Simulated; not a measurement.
## MoGe2N4 bilayer, AB: dipole of the cell against applied field, fitted and tested on a withheld row

System: MoGe2N4 bilayer, AB, 8 N, 4 Ge and 2 Mo in the cell. Cell as run: a = 2.997, b = 2.997, c = 35.715 Å, angles 90.0, 90.0, 120.0°, 14 atoms. From the study “MoGe2N4 bilayer (AB) in a perpendicular field”.

Method: plane-wave DFT, PBE-D3(BJ), built-in PAW; response to a field along the normal, atoms held. The program's warnings: vacuum below Fermi and xc potential rough in thin density. Semilocal functionals give gaps that are too small, and excitons are not included. Spin-orbit coupling is left out, which matters for the bands of elements this heavy. The outer anions sit over the metal atoms, one of several polytypes of such layers and not the lowest for every compound.

The table, with one value held back:

```tsv
applied field (V/Å)	dipole of the cell (e·Å)
-0.05	-0.0311
0	?
0.05	0.0402
0.1	0.0758
0.2	0.1472
0.3	0.2186
```

**Question.** Choose a law, fit it, and give the withheld dipole of the cell (applied field = 0 V/Å).

**Law.** In a weak field the induced dipole is proportional to the field, so the points should lie on a straight line whose intercept is the permanent dipole. In symbols, p = c0 + c1 F, with dipole of the cell in e·Å.

**Fit.** Least squares on 5 rows: the means are 0.12 for F and 0.09014 for the value; the sums about the means are Sxx = 0.073 and Sxy = 0.052081. So c1 = Sxy/Sxx = 0.713438 and c0 = 0.09014 − c1 × 0.12 = 0.0045274.

```tsv
applied field (V/Å)	computed	fit	computed − fit
-0.05	-0.0311	-0.03114	0.00004
0.05	0.0402	0.04020	0.00000
0.1	0.0758	0.07587	-0.00007
0.2	0.1472	0.14721	-0.00001
0.3	0.2186	0.21856	0.00004
```

The slope, 0.713 e Å²/V, is the response of the cell; times 14.40 eV Å it is a polarisability volume α of 10.3 Å³. Over the cell's area of 7.778 Å², 4πα/A = 16.6 Å, which in a slab model is d (1 − 1/ε).

**Prediction.** At applied field = 0 V/Å the law predicts 0.00453 e·Å. The computed value is 0.0045 e·Å, within one unit of its last digit of the prediction. The row lies between fitted rows, so this is an interpolation. The miss is of the size of the rounding of the printed values.

Measured cost of this study's runs, whether or not they are used above (PBE-D3(BJ), Ge2MoN4, 14 atoms, k-mesh 18×18×1, cutoff 420 eV), all on 4 threads of Arm Neoverse V2, shared host:

| run | runs | wall time |
| --- | --- | --- |
| SCF, bands and DOS | 2 | 78 to 95 s each |
| SCF and bands | 4 | 63 to 71 s each |

[Logs are printed without paths, hosts, clocks, repeated set-up lines and the standing remarks that a program may print on its own settings, such as how far it seeks lower states.]

[Hosts, paths, dates, database ids (printed as entryN), source tags and the programs' standing remarks are cut or masked in the printed files.]

[Maps of the electrostatic potential energy from the program leave out the sawtooth potential of an applied field or a dipole correction, so their vacuum need not be flat; planar profiles and work functions include it.]
